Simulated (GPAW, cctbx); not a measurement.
# How far are the atoms of (SrO)3(MgS)3 from free atoms?

Question: by how much does bonding change the X-ray structure factors of (SrO)3(MgS)3, and what does a routine refinement make of it?

The cell is a (SrO)3(MgS)3 superlattice along [001] of the rock-salt type, started at the mean lattice constant and relaxed freely, with no substrate. All numbers below are calculated.

**1. Relax the structure**

The density hangs on the geometry, so cell and atoms are relaxed first, with the symmetry held. The cutoff is set higher than for the density because stress converges slowly with plane waves.

Settings: GPAW 26.7.0, PBE, 900 eV, 6×6×2 k-points (along the axes of the calculation cell), Fermi–Dirac width 0.05 eV, BFGS to 0.03 eV/Å.

```text
cell
1.0
     3.687561864    0.000000000    0.000000000
     0.000000000    3.687561864    0.000000000
     0.000000000    0.000000000   15.645000000
Sr O Mg S
3 3 3 3
Direct
0.000000000 0.000000000 0.833333333
0.500000000 0.500000000 0.000000000
0.000000000 0.000000000 0.166666667
0.500000000 0.500000000 0.833333333
0.000000000 0.000000000 0.000000000
0.500000000 0.500000000 0.166666667
0.500000000 0.500000000 0.333333333
0.000000000 0.000000000 0.500000000
0.500000000 0.500000000 0.666666667
0.000000000 0.000000000 0.333333333
0.500000000 0.500000000 0.500000000
0.000000000 0.000000000 0.666666667
```

```console
$ OMP_NUM_THREADS=1 mpirun -n 4 gpaw python run.py > gpaw.log
```

```text
BFGS:    0      -61.890973        2.028523
BFGS:    1      -62.091642        1.366949
BFGS:    2      -62.264444        0.285554
BFGS:    3      -62.272299        0.228746
...
BFGS:   12      -62.303942        0.033353
BFGS:   13      -62.304044        0.031744
BFGS:   14      -62.304224        0.028407
cell  3.6808 3.6808 15.8375  90.00 90.00 90.00
volume 214.570 A^3, largest force 0.027 eV/A, largest stress 0.25 GPa
```

After 14 steps the volume has changed by +0.9 % and the energy by -0.413 eV; the largest stress left is 0.25 GPa. It took 42 min on 4 cores of Arm Neoverse N1 (shared host), peak memory 2.5 GiB.

Relaxed structure: P4/mmm (no. 123), a = 3.6808 Å, b = 3.6808 Å, c = 15.8375 Å, α = 90.00°, β = 90.00°, γ = 90.00°.

```csv
atom,mult.,x,y,z
Sr1,2,0,0,0.8377
Sr2,1,1/2,1/2,0
S1,2,0,0,0.3390
S2,1,1/2,1/2,1/2
Mg1,2,1/2,1/2,0.3254
Mg2,1,0,0,1/2
O1,2,1/2,1/2,0.8318
O2,1,0,0,0
```

**2. Density and charge transfer**

X-rays see the whole electron density, so the PAW density is rebuilt with its core regions. Subtracting spherical free atoms from the same code cancels the cores and leaves the deformation density Δρ, the part due to bonding.

Settings: PBE, 550 eV, 7×7×2 k-points (along the axes of the calculation cell), Fermi–Dirac width 0.05 eV; primitive cell of 12 atoms.

```console
$ OMP_NUM_THREADS=1 mpirun -n 4 gpaw python run.py > gpaw.log
```

```text
|iter:   1|       0s |  -67.980398 | +0.56 |       |
|iter:   2|       6s |  -66.152223 | -0.60 | -1.02 |
|iter:   3|      12s |  -61.698106 | -0.26 | -1.07 |
...
|iter:  10|      53s |  -61.693587c| -6.00 | -3.96 |
|iter:  11|      58s |  -61.693588c| -6.81 | -4.33c|
|iter:  12|      62s |  -61.693588c| -7.67c| -4.95c|
```

```text
grid (40, 40, 180)  electrons 222.000  moved by bonding 3.137 e
deformation density beyond 0.5 A of the nuclei: max 0.165, min -0.064 e/A^3
atom        x       y       z   Voronoi charge  moment
Sr1    0.0000  0.0000  0.8377      0.283       0.00
Sr2    0.5000  0.5000  0.0000      0.387       0.00
Sr3    0.0000  0.0000  0.1623      0.283       0.00
S 4    0.0000  0.0000  0.3390     -0.337       0.00
S 5    0.5000  0.5000  0.5000     -0.383       0.00
S 6    0.0000  0.0000  0.6610     -0.337       0.00
Mg7    0.5000  0.5000  0.3254      0.464       0.00
Mg8    0.0000  0.0000  0.5000      0.347       0.00
Mg9    0.5000  0.5000  0.6746      0.464       0.00
O 10   0.5000  0.5000  0.8318     -0.404       0.00
O 11   0.0000  0.0000  0.0000     -0.363       0.00
O 12   0.5000  0.5000  0.1682     -0.404       0.00
mean inner potential of superposed free atoms 16.414 V
total magnetic moment 0.000 muB
```

Deformation density in a plane through the shortest contact of the Mg atom at the origin, in 0.01 e/Å³ (clipped at ±99); x from -1.6 to 4.1 Å, y from 2.4 down to -2.4 Å:

```text
  2   8   7   .   .   0   6   4   1   4   .   .   .   3   0   5
  0   4   4   1   2   6   5   2  -1   0   2   1   3   0  -1   1
 -1   1   2   5   7   6   3  -1  -2  -2  -1   1   0  -2  -3  -2
  0  -1  -1   1   2   1  -1  -2  -2   0   2   3   1  -1  -3  -4
  2  -1  -4  -4  -4  -4  -5  -3   0   5   9  11   9   2  -1  -3
  4   0  -5  -2   .   0  -6  -3   3   9  10   .  13   8   1  -1
  5   0  -4   1   .   .  -4  -3   5  10   .   .   1   8   2   0
  4   0  -5  -2   .   0  -6  -3   3   9  10   .  13   8   1  -1
  2  -1  -4  -4  -4  -4  -5  -3   0   5   9  11   9   2  -1  -3
  0  -1  -1   1   2   1  -1  -2  -2   0   2   3   1  -1  -3  -4
 -1   1   2   5   7   6   3  -1  -2  -2  -1   1   0  -2  -3  -2
  0   4   4   1   2   6   5   2  -1   0   2   1   3   0  -1   1
  2   8   7   .   .   0   6   4   1   4   .   .   .   3   0   5
```

Atoms in or within 0.15 Å of the plane: Mg (0.0, 0.0), O (2.5, 0.0) Å. Dots mark points within about 0.45 Å of a nucleus; large values next to them are atomic features.

O gains most (-0.39 e) and Mg loses most (+0.42 e), in averages over each element's sites; O is the most electronegative element, but the order of the others doesn't follow electronegativity. Such charges fall far short of formal ones, since overlapping free atoms already put density on their neighbours. Along the shortest contact from the Mg atom at the map's origin, Mg–O at 2.49 Å, Δρ is +0.01 e/Å³ at the midpoint and highest, +0.10, 1.87 Å from Mg (points within 0.5 Å of a nucleus left out): little piles up between the atoms, as in an ionic contact (the run has a band gap). At the midpoints of other shortest contacts it is +0.05 (S–Mg, 2.55 Å), +0.02 (Sr–O, 2.57 Å) and +0.03 (Sr–S, 2.80 Å) e/Å³. Point values carry grid noise of about 0.01 e/Å³. The run needed 12 iterations, 87 s.

**3. From the density to structure factors**

The Fourier components of Δρ, added to those of the free atoms, give the static X-ray structure factors; the Mott–Bethe relation turns them into the Fourier components V of the potential that fast electrons feel.

```text
static structure factors of the conventional cell: F in electrons, V (Mott-Bethe) in volts
   h  k  l      d  |F| table  |F| free   |F| DFT   change   |V| free  |V| DFT  change %
   0  0  1 15.8375    37.336    37.366    37.483    0.117     1.868    1.241    -33.6
   0  0  2  7.9188     3.226     3.228     3.267    0.040     0.178    0.125    -29.9
   0  0  3  5.2792    17.261    17.273    17.735    0.462     0.545    0.270    -50.4
   0  0  4  3.9594     5.111     5.114     5.140    0.026     0.223    0.214     -3.9
   1  0  0  3.6808    29.365    29.428    29.554    0.126     1.323    1.287     -2.8
   1  0  1  3.5852     0.005     0.003     0.021    0.018     0.031    0.036     15.8
   1  0  2  3.3378    51.096    51.207    51.176   -0.031     2.113    2.120      0.3
   0  0  5  3.1675    25.933    25.819    26.609    0.789     0.423    0.254    -40.0
   1  0  3  3.0194    66.995    67.115    65.264   -1.851     2.055    2.416     17.5
   1  0  4  2.6958    66.572    66.672    66.423   -0.249     2.624    2.663      1.5
   0  0  6  2.6396   167.501   167.392   169.070    1.679     7.708    7.458     -3.2
   1  1  0  2.6027   168.808   168.693   170.256    1.563     7.714    7.488     -2.9
   1  1  1  2.5683    33.158    33.027    33.742    0.715     0.660    0.560    -15.3
   1  1  2  2.4726     2.599     2.603     2.658    0.055     0.099    0.092     -7.2
```

The largest X-ray change is -1.85 e on 103, 2.8 % of |F|. For electrons V goes as (Z − F)/g², so a change of F counts against Z − F, which is small at low angle and wherever the atoms' terms cancel: |V| of 003 moves by -50.4 % (0.55 to 0.27 V) against +2.7 % in |F|. These compare absolute values; so weak a component may also change sign. The last three rows still change by up to 1.56 e; the table stops while the angles are still low. The tabulated Hartree–Fock atoms differ from the free DFT atoms by up to 0.13 e, so the choice of reference atom matters too.

**4. Refining ordinary atoms against data with bonding**

Routine crystallography fits spherical atoms. To see the bias, intensities are simulated from tabulated atoms plus the DFT change ΔF, so that bonding alone can misfit (14034 reflections of the full sphere, merged to the counts below, to 0.4 Å, 1 % proportional noise plus counting noise, assumed isotropic U as listed, Δρ smeared by the mean U) and refined with cctbx over different ranges.

```
                    range  data      R1  GooF  U Sr1 (true 0.0036)  U Sr2 (true 0.0036)  U S1 (true 0.0048)  U S2 (true 0.0048)  largest shift (Å)  Δρ max, min (e/Å³)
                 all data  1158  0.0068  1.05               0.0036               0.0036              0.0048              0.0048             0.0005         0.36, -0.41
 low resolution, d > 0.84   163  0.0060  1.57               0.0036               0.0036              0.0047              0.0048             0.0010         0.20, -0.13
     high order, d < 0.75   944  0.0072  0.93               0.0036               0.0036              0.0048              0.0048             0.0002         0.32, -0.36
occupancies free, d > 0.7   262  0.0054  1.28               0.0036               0.0035              0.0048              0.0047             0.0014         0.19, -0.19
```

With all data GooF is 1.05, diluted by the many high-angle data; the misfit shows at low resolution; the top residual peak lies 1.07 Å from S and 1.70 Å from Mg. No U is off by more than 3 s.u. at low resolution. With Sr1 held at 1 and the scale free, the other occupancies refine to Sr2 0.998(0.002), S1 1.002(0.003), S2 0.999(0.004) and Mg1 0.995(0.003), on sites that are all full: they absorb part of the misfit, and only ratios to the fixed site mean anything.

**5. Answer**

Bonding moves 3.14 e in the primitive cell of (SrO)3(MgS)3 and changes the structure factors of the conventional cell in the table above by at most 1.85 e (103, 2.8 %), and among reflections above 2 % of the strongest by up to 3.1 % (005). The shortest bond, Mg–O, has Δρ = +0.01 e/Å³ at its midpoint, which with the charge transfer marks a mainly ionic contact. With all data GooF is 1.05, diluted by the many high-angle data. Limits: static density, frozen cores, no spin–orbit coupling.

[Outputs are excerpts: Python notices, other lines and further rows are left out; steps that failed or that the build refused (PBEsol, TPSS) are not shown.]

[Logs are printed without paths, hosts, clocks, repeated set-up lines and the standing remarks that a program may print on its own settings, such as how far it seeks lower states.]
